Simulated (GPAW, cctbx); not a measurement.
# By hand: from a DFT structure factor to an extinction distance in Ni3Sn

Ni3Sn, Pm-3m (no. 221), a = 3.7359 Å, b = 3.7359 Å, c = 3.7359 Å, α = 90.00°, β = 90.00°, γ = 90.00°.

```csv
atom,mult.,x,y,z
Sn1,1,0,0,0
Ni1,3,0,1/2,1/2
```

The structure was built from the Cu3Au structure type, with a starting volume within about 10 % of a database entry's, and then relaxed; it need not be the stable form.

A DFT run (GPAW, PBE, 450 eV, 6×6×6 k-points, Fermi–Dirac width 0.1 eV, spin-polarised) gives the static X-ray structure factor of 010 as 19.483 e for the conventional cell; superposed free atoms give 19.746 e. **Problem.** Find the Fourier component V of the crystal potential and the two-beam extinction distance at 300 kV in both cases.

**1. Geometry**

The cell volume is Ω = 52.14 Å³ and d(010) = 3.7359 Å, so g = 1/d = 0.2677 Å⁻¹.

**2. The nuclei**

Electrons feel nuclei as well as electrons, so the nuclear charges are summed with the same phases.

Phase sums Σ exp(2πi h·x), turned so that the total is real and positive: Sn +1.000, Ni -1.000. Then F_Z = 50 × (+1.000) + 28 × (-1.000) = 22.00 e. The electron term has the same sign for this reflection.

**3. Mott–Bethe**

Poisson's equation, term by term, gives V = (e/4πε₀)(F_Z − F)/(πΩg²), with e/4πε₀ = 14.3996 V Å.

The prefactor is 14.3996 × 3.7359²/(π × 52.14) = 1.22691 V per electron. Free atoms: (22.00 − 19.746) × 1.22691 = 2.765 V. Crystal: (22.00 − 19.483) × 1.22691 = 3.088 V. F changes by -1.33 % and V by +11.7 %: the same 0.26 e is measured against F_Z − F = 2.3 e in place of F = 19.7 e.

**4. Extinction distance**

In the two-beam case ξ = 1/(λU) with U = 2γm₀eV/h², that is ξ = 150.41 V Å²/(γλV).

At 300 kV, λ = 0.01969 Å and γ = 1.5871. Free atoms: ξ = 1741 Å. Crystal: ξ = 1559 Å. The thickness fringes go as sin²(πt/ξ), so the two patterns slip by a quarter of a period when t|1/ξ₁ − 1/ξ₀| = 1/4, at t ≈ 373 nm. Thermal motion, absorption and many-beam coupling, left out here, change a real pattern.

**5. Answer**

V(010) is 3.09 V against 2.77 V, and ξ is 1559 against 1741 Å. Limits: static atoms, two beams.

Run times and hardware (Ni3Sn), on shared hosts:

| program | run | level | atoms | k-mesh | cutoff | hardware | wall time |
| --- | --- | --- | --- | --- | --- | --- | --- |
| GPAW | relaxation | PBE, spin-polarised | 4 | 5×5×5 | 570 eV | 4 MPI ranks of Arm Neoverse N1 | 52 s |
| GPAW | SCF and density | PBE, spin-polarised | 4 | 6×6×6 | 450 eV | 4 MPI ranks of Arm Neoverse N1 | 34 s |
| cctbx | structure factors | – | – | – | – | 1 thread of Arm Neoverse N1 | 0.44 s |

Each time is that of one step. Some steps read the files of earlier runs, which need not all be listed here.

[Outputs are excerpts: Python notices, other lines and further rows are left out; steps that failed or that the build refused (PBEsol, TPSS) are not shown.]

[Logs are printed without paths, hosts, clocks, repeated set-up lines and the standing remarks that a program may print on its own settings, such as how far it seeks lower states.]
